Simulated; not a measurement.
# A ladder of settings on random rutile alloy of IrO2 and SiO2 (96 atoms)

Aim: see how far forces, energy and pressure of random rutile alloy of IrO2 and SiO2 (96 atoms) move when the settings change, and what each change costs. A setting counts as converged where the r.m.s. difference of forces stays under 1 % of the r.m.s. force.

Main program and level: unnamed code; Kohn-Sham DFT, PBE, PAW (set soft_2), plane waves.

## Step 1: Starting point

The cell holds 96 atoms: 8 Si, 64 O and 24 Ir. Its edges and angles: a = 8.837 Å, b = 8.837 Å, c = 12.127 Å, α = 90.0°, β = 90.0°, γ = 90.0°. It derives from IrO2 (rutile) and SiO2, repeated 2×2×4. Rutile IrO2, 2 x 2 x 4 conventional cells, 8 of 32 Ir sites given to Si at random (x = 0.250), lattice by Vegard's rule (cell 4.418, 4.418, 3.032, 90, 90, 90); every coordinate displaced by a Gaussian of 0.07 Å.

What the set-up can't give: The host structure and its lattice constant were typed by rule, without a check against the phase diagram. The main run has no spin polarisation, so moments on Ir can't form in it, and no Hubbard term. Spin–orbit coupling is left out, which matters for the levels of the heavy elements.

## Step 2: Plane-wave single point

The first run fixes the reference, at a cutoff of 420 eV.

input.yaml

```yaml
crystal:
  lattice:
    - [8.8366, 0.0, 0.0]
    - [0.0, 8.8366, 0.0]
    - [0.0, 0.0, 12.1268]
  atoms:
    - { symbol: Si, position: [0.01672, 0.01678, 0.00278] }
    - { symbol: Si, position: [0.24928, 0.247, 0.12537] }
    - { symbol: O, position: [0.14623, 0.14466, 0.98904] }
    - { symbol: O, position: [0.33635, 0.35709, 0.00576] }
    - { symbol: O, position: [0.10508, 0.40732, 0.13195] }
    - { symbol: O, position: [0.40597, 0.09792, 0.12951] }
    - { symbol: Ir, position: [0.00011, 0.00449, 0.25308] }
    - { symbol: Ir, position: [0.25412, 0.24273, 0.36624] }
    - { symbol: O, position: [0.15081, 0.15147, 0.25611] }
    - { symbol: O, position: [0.33481, 0.3356, 0.246] }
    - { symbol: O, position: [0.08319, 0.39379, 0.37023] }
    - { symbol: O, position: [0.40755, 0.08809, 0.38102] }
    - { symbol: Ir, position: [0.98786, 0.99504, 0.50385] }
    - { symbol: Ir, position: [0.25499, 0.23662, 0.62998] }
    - { symbol: O, position: [0.14055, 0.1399, 0.5108] }
    - { symbol: O, position: [0.34555, 0.3631, 0.5111] }
    - { symbol: O, position: [0.08678, 0.41385, 0.62264] }
    - { symbol: O, position: [0.40053, 0.09559, 0.61889] }
    - { symbol: Si, position: [0.011, 0.00869, 0.75083] }
    - { symbol: Ir, position: [0.25766, 0.23075, 0.8732] }
    - { symbol: O, position: [0.15103, 0.15147, 0.74905] }
    - { symbol: O, position: [0.33755, 0.34666, 0.75491] }
    - { symbol: O, position: [0.10329, 0.3883, 0.86672] }
    - { symbol: O, position: [0.40666, 0.08436, 0.88156] }
    - { symbol: Si, position: [0.99555, 0.49091, 0.00091] }
    - { symbol: Si, position: [0.26266, 0.73503, 0.11764] }
    - { symbol: O, position: [0.15808, 0.66133, 0.0034] }
    - { symbol: O, position: [0.35132, 0.84605, 0.00391] }
    - { symbol: O, position: [0.08536, 0.91291, 0.11884] }
    - { symbol: O, position: [0.41035, 0.60254, 0.12158] }
    - { symbol: Ir, position: [0.01068, 0.50009, 0.25256] }
    - { symbol: Si, position: [0.24992, 0.74935, 0.38593] }
    - { symbol: O, position: [0.14218, 0.64873, 0.24776] }
    - { symbol: O, position: [0.35179, 0.84694, 0.25198] }
    - { symbol: O, position: [0.09949, 0.8969, 0.36906] }
    - { symbol: O, position: [0.39469, 0.58526, 0.37729] }
    - { symbol: Ir, position: [0.98933, 0.49247, 0.49818] }
    - { symbol: Ir, position: [0.25566, 0.75279, 0.62345] }
    - { symbol: O, position: [0.15291, 0.63657, 0.50419] }
    - { symbol: O, position: [0.35005, 0.85781, 0.48736] }
    - { symbol: O, position: [0.10681, 0.90696, 0.62809] }
    - { symbol: O, position: [0.419, 0.59442, 0.62943] }
    - { symbol: Ir, position: [0.00856, 0.50785, 0.74885] }
    - { symbol: Ir, position: [0.24838, 0.75492, 0.86781] }
    - { symbol: O, position: [0.14836, 0.65859, 0.74313] }
    - { symbol: O, position: [0.3356, 0.8473, 0.75437] }
    - { symbol: O, position: [0.09859, 0.89145, 0.8606] }
    - { symbol: O, position: [0.41012, 0.59754, 0.8864] }
    - { symbol: Ir, position: [0.49787, 0.99857, 0.99931] }
    - { symbol: Ir, position: [0.75186, 0.25712, 0.13045] }
    - { symbol: O, position: [0.65412, 0.14287, 0.00158] }
    - { symbol: O, position: [0.84444, 0.35029, 0.99075] }
    - { symbol: O, position: [0.58901, 0.40504, 0.12101] }
    - { symbol: O, position: [0.90418, 0.09208, 0.12545] }
    - { symbol: Ir, position: [0.50642, 0.99535, 0.24585] }
    - { symbol: Ir, position: [0.75203, 0.25799, 0.37357] }
    - { symbol: O, position: [0.66635, 0.14316, 0.24748] }
    - { symbol: O, position: [0.84882, 0.33196, 0.2479] }
    - { symbol: O, position: [0.58914, 0.39937, 0.37722] }
    - { symbol: O, position: [0.90054, 0.09104, 0.38304] }
    - { symbol: Ir, position: [0.4975, 0.01958, 0.49471] }
    - { symbol: Ir, position: [0.75058, 0.25317, 0.63432] }
    - { symbol: O, position: [0.64238, 0.14989, 0.49557] }
    - { symbol: O, position: [0.85249, 0.35966, 0.49872] }
    - { symbol: O, position: [0.61159, 0.41163, 0.63028] }
    - { symbol: O, position: [0.88963, 0.09405, 0.62194] }
    - { symbol: Ir, position: [0.50768, 0.98702, 0.7512] }
    - { symbol: Ir, position: [0.74024, 0.254, 0.86854] }
    - { symbol: O, position: [0.65663, 0.14609, 0.74429] }
    - { symbol: O, position: [0.84878, 0.34759, 0.74872] }
    - { symbol: O, position: [0.60955, 0.40312, 0.87704] }
    - { symbol: O, position: [0.90685, 0.08874, 0.86869] }
    - { symbol: Ir, position: [0.49436, 0.50601, 0.00561] }
    - { symbol: Ir, position: [0.75759, 0.75792, 0.12745] }
    - { symbol: O, position: [0.66219, 0.6622, 0.99994] }
    - { symbol: O, position: [0.85472, 0.85139, 0.99681] }
    - { symbol: O, position: [0.59032, 0.9058, 0.12365] }
    - { symbol: O, position: [0.90082, 0.59085, 0.12674] }
    [... 12 atom lines left out ...]
    - { symbol: Ir, position: [0.48903, 0.50261, 0.74712] }
    - { symbol: Ir, position: [0.74811, 0.75295, 0.87705] }
    - { symbol: O, position: [0.64948, 0.64518, 0.75974] }
    - { symbol: O, position: [0.8434, 0.84627, 0.74723] }
    - { symbol: O, position: [0.61031, 0.91277, 0.88529] }
    - { symbol: O, position: [0.91471, 0.59926, 0.88139] }
kpoints:
  mp_grid: { grid: [2, 2, 1] }
hamiltonian:
  xc: pbe
scf:
  occupations: { method: gaussian, width: 0.025 }
output:
  forces: true
  stress: true
  populations: intrinsic
  dos:
    method: { smearing: { sigma: 0.1 } }
    de: 0.1
    projected: { site_lists: { Ir: [Ir], O: [O], Si: [Si] } }
  eigenvalues: true
  write_density: true
  write_potential: true
  volumetric_format: npy
  elf: true
```

Command:

```bash
$ dft run input.yaml --threads 4 --pin off --max-ram 8192MiB --backend cpu --events-out ev --progress --plain --runs-dir out
```

Numbers of over 12 decimals in the logs are rounded to 6 here.

What it wrote:

```text
Engine: dft, aarch64-unknown-linux-gnu
Pseudopotentials: kind: paw
Pseudopotential: Si, paw, valence charge 4, recommended cutoff 420 eV (normal), Si.paw
Pseudopotential: O, paw, valence charge 6, recommended cutoff 420 eV (normal), O.paw
Pseudopotential: Ir, paw, valence charge 17, recommended cutoff 420 eV (normal), Ir.paw
[... 5 lines on functional and potentials left out ...]
Crystal: 96 atoms, lattice volume = 946.927 Å³
Basis set: ecut = 420 eV, 18465 PW (Γ), exchange–correlation on 120×120×180 points (8 copies of the dense FFT grid, shifted against one another)
Bands: 508, of which v1, the nominal top of the filled ones, is band 412 counted from 1 (411 counted from 0)
Symmetry: 1 space group operations
Space group: P1 (ITA 1), of the structure as read, at distance tolerance 9.8e-5 Å
k-points: 4
[... 7 lines on functional and potentials left out ...]
Initial density: superposition of atomic densities (neutral atoms: chi_scale 0, normalization atom), corrected by the library's trained network
Initial wavefunctions: pseudopotential atomic-orbital guess
Functional: x = pbe(κ = 0.804, μ = 0.219515), c = pbe(β = 0.066725)
SCF iter   1: F=—  HF=-327775.744556 eV  |F-HF|=—  |Δ(HF+E_count)|=         —  Δρ=1.06e-2  dr2=1.85e0  ethr=1.77e-3  ⟨swp⟩=6.0  Hψ=6962  notcnv=0  defer=291
preconditioner: auto → LDOS  [metal: Δε(μ)=0.009 eV  Ē_g=12.697 eV  σ=0.025 eV  W_gap=0.20  n_scr=310 (ndim 8)  ℏωp=30.3 eV  f_vac=0.010  D(μ)=49.90/eV (n_scr^D=486)  β→1.0]
SCF iter   2: F=—  HF=-327775.684799 eV  |F-HF|=—  |Δ(HF+E_count)|=   5.98e-2  Δρ=7.38e-3  dr2=7.20e-1  ethr=2.25e-4  ⟨swp⟩=2.0  Hψ=2382  notcnv=0  defer=336
SCF iter   3: F=—  HF=-327775.635532 eV  |F-HF|=—  |Δ(HF+E_count)|=   4.93e-2  Δρ=2.59e-3  dr2=1.14e-1  ethr=8.73e-5  ⟨swp⟩=2.0  Hψ=2533  notcnv=0  defer=336
SCF iter   4: F=—  HF=-327775.629545 eV  |F-HF|=—  |Δ(HF+E_count)|=   5.99e-3  Δρ=1.25e-3  dr2=2.11e-2  ethr=1.39e-5  ⟨swp⟩=1.8  Hψ=1908  notcnv=0  defer=336
SCF iter   5: F=—  HF=-327775.628187 eV  |F-HF|=—  |Δ(HF+E_count)|=   1.36e-3  Δρ=6.99e-4  dr2=5.95e-3  ethr=2.56e-6  ⟨swp⟩=1.8  Hψ=1708  notcnv=0  defer=336
SCF iter   6: F=—  HF=-327775.627797 eV  |F-HF|=—  |Δ(HF+E_count)|=   3.91e-4  Δρ=4.09e-4  dr2=1.89e-3  ethr=7.22e-7  ⟨swp⟩=1.2  Hψ=1697  notcnv=0  defer=336
SCF iter   7: F=—  HF=-327775.627680 eV  |F-HF|=—  |Δ(HF+E_count)|=   1.16e-4  Δρ=2.36e-4  dr2=5.47e-4  ethr=2.29e-7  ⟨swp⟩=1.8  Hψ=1772  notcnv=0  defer=336
SCF iter   8: F=—  HF=-327775.627661 eV  |F-HF|=—  |Δ(HF+E_count)|=   1.91e-5  Δρ=1.32e-4  dr2=2.06e-4  ethr=6.63e-8  ⟨swp⟩=2.0  Hψ=2886  notcnv=0  defer=336
SCF iter   9: F=—  HF=-327775.627621 eV  |F-HF|=—  |Δ(HF+E_count)|=   4.01e-5  Δρ=7.27e-5  dr2=6.45e-5  ethr=2.50e-8  ⟨swp⟩=2.0  Hψ=2689  notcnv=0  defer=336
SCF iter  10: F=—  HF=-327775.628077 eV  |F-HF|=—  |Δ(HF+E_count)|=   4.56e-4  Δρ=3.71e-5  dr2=1.51e-5  ethr=7.83e-9  ⟨swp⟩=2.2  Hψ=2417  notcnv=0  defer=336
SCF iter  11: F=—  HF=-327775.628076 eV  |F-HF|=—  |Δ(HF+E_count)|=   8.87e-7  Δρ=1.95e-5  dr2=5.13e-6  ethr=1.83e-9  ⟨swp⟩=2.0  Hψ=2557  notcnv=0  defer=336
SCF iter  12: F=—  HF=-327775.628076 eV  |F-HF|=—  |Δ(HF+E_count)|=   3.82e-7  Δρ=1.04e-5  dr2=1.14e-6  ethr=6.23e-10  ⟨swp⟩=2.8  Hψ=3013  notcnv=0  defer=336
SCF iter  13: F=—  HF=-327775.628076 eV  |F-HF|=—  |Δ(HF+E_count)|=   9.49e-8  Δρ=5.68e-6  dr2=3.37e-7  ethr=1.39e-10  ⟨swp⟩=2.0  Hψ=2426  notcnv=0  defer=336
SCF iter  14: F=—  HF=-327775.628076 eV  |F-HF|=—  |Δ(HF+E_count)|=   2.42e-8  Δρ=3.39e-6  dr2=1.31e-7  ethr=1.21e-11  ⟨swp⟩=14.8  Hψ=14533  notcnv=0
SCF iter  15: F=-327775.628076 eV  HF=-327775.628076 eV  |F-HF|=4.29e-8  |Δ(HF+E_count)|=   9.02e-9  Δρ=2.08e-6  dr2=5.03e-8  ethr=1.21e-11  ⟨swp⟩=7.0  Hψ=10816  notcnv=0
SCF 1 converged in 15 iterations: F = -327775.628076 eV  dr2 = 5.03e-8
  greatest PAW one-centre occupation: 1.000 electrons in one spin orbital (limit 2), on the Ir atom at site 60 (counted from 0), in its partial waves of l = 0
SCF converged after 15 iterations
Free energy (F): -327775.628076 eV
Harris-Foulkes:  -327775.628076 eV  (|F-HF|=4.29e-8)
Internal energy: -327775.609872 eV  (E = F + TS)
E sigma→0 (E₀):  -327775.618974 eV
Entropy (-TS):   -0.018204 eV (-0.190 meV/atom)
Fermi energy:    14.422834 eV
--- Per-component energies (eV) ---
  E_band       = -5164.527500
  E_kinetic    = 26665.100846
  E_local      = -66426.538882  (includes V_loc(G=0)·N_el)
  E_nonlocal   = 5042.004447
  E_hartree    = 25519.504253
  E_xc         = -11577.605334
  E_vxc        = -13585.895730  (∫ρ·V_xc dr)
  E_paw        = -235609.702974  (= ΣΔE_a)
  E_vpaw       = -7898.370152  (= ΣTr[D̂ρ^β])
  E_aug_tail   = 0.160319  (compensation charges beyond the density's cutoff)
  E_ewald      = -71388.532546
  E_smearing   = -0.018204  (= −TS)
  E_closure    = -0.000000  (closes the sum)
  Σ components = -327775.628076   (vs F -327775.628076, Δ=0.00e0)
--- Forces (eV/Å), atoms counted from 1 ---
  atom   1  Si    -3.78508804    -3.25671774     0.04419307
  atom   2  Si     0.63919071     0.95749049    -0.04889621
  atom   3  O      0.48252197     0.24366707     4.36573995
  atom   4  O     -1.68767941    -3.13963574     1.33784818
  atom   5  O      1.25046646    -2.51347929    -4.70988798
  atom   6  O     -3.29030955     2.60564847    -2.38324044
  atom   7  Ir    -1.04870309    -2.42387554    -1.23392321
  atom   8  Ir    -1.97459502     0.43274991    10.12532341
  atom   9  O      0.03556327     0.01304583    -5.45903363
  atom  10  O      1.68107375     1.59430552    -4.20655664
  atom  11  O      2.82512342    -2.01595809     2.05965610
  atom  12  O     -4.06082409     4.21812759    -7.90668659
  atom  13  Ir     2.59599918    -2.02213772     0.25723255
  atom  14  Ir    -3.15751347     5.55407047    -3.23453038
[...]
atom  95  O     -0.10245673    -1.07378702    -2.95942110
  atom  96  O      0.41428245    -0.84558187     1.44577833
  max |Σ_I F_I| component: 4.42e-5 eV/Å
--- Stress (GPa, compression-positive) ---
       22.516406       2.066590       0.394372
        2.066590      21.830764      -2.433109
        0.394372      -2.433110      31.368742
  P = ⅓ Tr σ = 25.2386 GPa (252.386 kbar)
--- Band table (eV) ---
  k-point 0: bands = ["-79.6854", "-79.5329", "-79.3213", "-79.2428", [... 492 levels ...], "22.4752", "22.5384", "22.5754", "22.6525", "22.8108", "22.9171", "23.0873", "23.1226", "23.1726", "23.1878", "23.2162", "23.3175"]
[...]
--- intrinsic populations: 96 sites ---
  site symbol       q [e]
     0     Si      2.5020
     1     Si      2.6016
     2      O      6.7627
[...]
95      O      6.7579
  spilling = 0.000000 (of n_electrons = 824.000000)
```

The job ended after 2.2 min (4 threads of Arm Neoverse V2, shared host; peak memory 4.9 GiB).

The program notes that it cut back its work space to fit the memory limit.

The run gave:

```yaml
free_energy: -327775.6281 eV
free_energy_per_atom: -3414.3295 eV/atom
scf_cycles: 15
pressure: 25.24 GPa
r_m_s_force_component: 2.87 eV/Å
longest_force: 11.19 eV/Å
fermi_energy: 14.42 eV
levels_partly_filled_by_over_2_per_cent: 7
```

The r.m.s. force component of 2.9 eV/Å and the pressure of 25 GPa set the scale for the differences below.

## Step 3: K-mesh 3×3×2

Large cells are often run on few k-points; this run checks whether the reference had enough.

input.yaml: that of step 2 with these lines changed.

```diff
@@ -8,3 +8,3 @@
 kpoints:
-  mp_grid: { grid: [2, 2, 1] }
+  mp_grid: { grid: [3, 3, 2] }
 hamiltonian:
@@ -22,5 +22 @@
   eigenvalues: true
-  write_density: true
-  write_potential: true
-  volumetric_format: npy
-  elf: true
```

What it wrote:

```text
[...]
Crystal: 96 atoms, lattice volume = 946.927 Å³
Basis set: ecut = 420 eV, 18465 PW (Γ), exchange–correlation on 120×120×180 points (8 copies of the dense FFT grid, shifted against one another)
Bands: 508, of which v1, the nominal top of the filled ones, is band 412 counted from 1 (411 counted from 0)
Symmetry: 1 space group operations
[...]
k-points: 10 of 18 (time reversal used)
[...]
SCF iter   1: F=—  HF=-327775.744409 eV  |F-HF|=—  |Δ(HF+E_count)|=         —  Δρ=1.04e-2  dr2=1.60e0  ethr=1.77e-3  ⟨swp⟩=6.0  Hψ=17619  notcnv=0  defer=737
[...]
SCF iter  13: F=—  HF=-327775.633055 eV  |F-HF|=—  |Δ(HF+E_count)|=   6.57e-8  Δρ=4.30e-6  dr2=1.94e-7  ethr=8.03e-11  ⟨swp⟩=2.0  Hψ=6598  notcnv=0  defer=840
SCF iter  14: F=-327775.633055 eV  HF=-327775.633055 eV  |F-HF|=4.80e-8  |Δ(HF+E_count)|=   1.06e-8  Δρ=2.28e-6  dr2=5.80e-8  ethr=1.21e-11  ⟨swp⟩=10.4  Hψ=20817  notcnv=0
SCF 1 converged in 14 iterations: F = -327775.633055 eV  dr2 = 5.80e-8
[...]
SCF converged after 14 iterations
Free energy (F): -327775.633055 eV
[...]
Internal energy: -327775.615847 eV  (E = F + TS)
E sigma→0 (E₀):  -327775.624451 eV
Entropy (-TS):   -0.017208 eV (-0.179 meV/atom)
Fermi energy:    14.442113 eV
[...]
Σ components = -327775.633055   (vs F -327775.633055, Δ=0.00e0)
--- Forces (eV/Å), atoms counted from 1 ---
  atom   1  Si    -3.82961035    -3.31691223     0.02438776
  atom   2  Si     0.64144989     0.99660857    -0.05394914
  atom   3  O      0.50412993     0.25931900     4.34211182
  atom   4  O     -1.71726378    -3.14732917     1.35654385
[...]
atom  96  O      0.42115374    -0.85346464     1.47303937
  max |Σ_I F_I| component: 4.19e-5 eV/Å
--- Stress (GPa, compression-positive) ---
       22.486447       2.179457       0.372204
        2.179457      21.810638      -2.408744
        0.372204      -2.408745      31.386376
  P = ⅓ Tr σ = 25.2278 GPa (252.278 kbar)
--- Band table (eV; the first three rows and the last of 10) ---
[...]
--- intrinsic populations: 96 sites ---
  site symbol       q [e]
     0     Si      2.5018
     1     Si      2.6008
     2      O      6.7614
[...]
95      O      6.7589
  spilling = -0.000000 (of n_electrons = 824.000000)
```

It took 8.3 min on 4 threads; peak memory 4.6 GiB.

Forces differ from the reference by 34 meV/Å r.m.s., 1.2 % of their size, over a tolerance of 1 %; the energy by -0.052 meV/atom. It took 8.3 min and 14 cycles; the reference's time can't be set against it, since the two runs asked for unlike analyses. This is the tighter run, so the reference isn't converged in this setting (nor is this run shown to be).

## Step 4: Dispersion D4

Semilocal functionals miss long-range dispersion, so a term for it is added. Such a term doesn't depend on the density, so the levels stay.

This step: Kohn-Sham DFT, PBE+D4, PAW (set soft_2), plane waves.

input.yaml, the sections that differ from step 3:

```yaml
kpoints:
  mp_grid: { grid: [2, 2, 1] }
hamiltonian:
  xc: pbe
  dispersion: d4
output:
  forces: true
  stress: true
  populations: intrinsic
  dos:
    method: { smearing: { sigma: 0.08 } }
    de: 0.1
    projected: { site_lists: { Ir: [Ir], O: [O], Si: [Si] } }
  eigenvalues: true
# crystal, scf: as in step 3
```

What it wrote:

```text
[...]
Crystal: 96 atoms, lattice volume = 946.927 Å³
Basis set: ecut = 420 eV, 18465 PW (Γ), exchange–correlation on 120×120×180 points (8 copies of the dense FFT grid, shifted against one another)
Bands: 508, of which v1, the nominal top of the filled ones, is band 412 counted from 1 (411 counted from 0)
Symmetry: 1 space group operations
[...]
k-points: 4
[...]
SCF iter   1: F=—  HF=-327804.962459 eV  |F-HF|=—  |Δ(HF+E_count)|=         —  Δρ=1.06e-2  dr2=1.85e0  ethr=1.77e-3  ⟨swp⟩=6.0  Hψ=6962  notcnv=0  defer=291
[...]
SCF iter  14: F=—  HF=-327804.845978 eV  |F-HF|=—  |Δ(HF+E_count)|=   2.42e-8  Δρ=3.39e-6  dr2=1.31e-7  ethr=1.21e-11  ⟨swp⟩=10.8  Hψ=8406  notcnv=0
SCF iter  15: F=-327804.845978 eV  HF=-327804.845978 eV  |F-HF|=4.30e-8  |Δ(HF+E_count)|=   9.20e-9  Δρ=2.08e-6  dr2=5.03e-8  ethr=1.21e-11  ⟨swp⟩=3.0  Hψ=4783  notcnv=0
SCF 1 converged in 15 iterations: F = -327804.845978 eV  dr2 = 5.03e-8
[...]
SCF converged after 15 iterations
Free energy (F): -327804.845978 eV
[...]
Internal energy: -327804.827774 eV  (E = F + TS)
E sigma→0 (E₀):  -327804.836876 eV
Entropy (-TS):   -0.018204 eV (-0.190 meV/atom)
Fermi energy:    14.422834 eV
[...]
Σ components = -327804.845978   (vs F -327804.845978, Δ=0.00e0)
--- Forces (eV/Å), atoms counted from 1 ---
  atom   1  Si    -3.78171895    -3.24710535     0.05153832
  atom   2  Si     0.65009864     0.96478760    -0.04464288
  atom   3  O      0.47559130     0.23625750     4.36006846
  atom   4  O     -1.67956368    -3.13844258     1.33820078
[...]
atom  96  O      0.40955553    -0.84692866     1.44347565
  max |Σ_I F_I| component: 4.48e-5 eV/Å
--- Stress (GPa, compression-positive) ---
       17.892318       2.066316       0.387699
        2.066316      17.208879      -2.427535
        0.387699      -2.427535      26.794081
  P = ⅓ Tr σ = 20.6318 GPa (206.318 kbar)
--- Band table (eV) ---
[...]
--- intrinsic populations: 96 sites ---
  site symbol       q [e]
     0     Si      2.5020
     1     Si      2.6016
     2      O      6.7627
[...]
95      O      6.7579
  spilling = 0.000000 (of n_electrons = 824.000000)
```

Wall time 1.8 min (4 threads); peak memory 4.9 GiB.

Forces differ from the reference by 5.0 meV/Å r.m.s., 0.17 % of their size; the pressure by -4.6 GPa.

(Part 1 of 2 ends here.)

[Logs are printed without paths, hosts, clocks, repeated set-up lines and the standing remarks that a program may print on its own settings, such as how far it seeks lower states.]

[Hosts, paths, dates, database ids (printed as entryN), source tags and the programs' standing remarks are cut or masked in the printed files.]
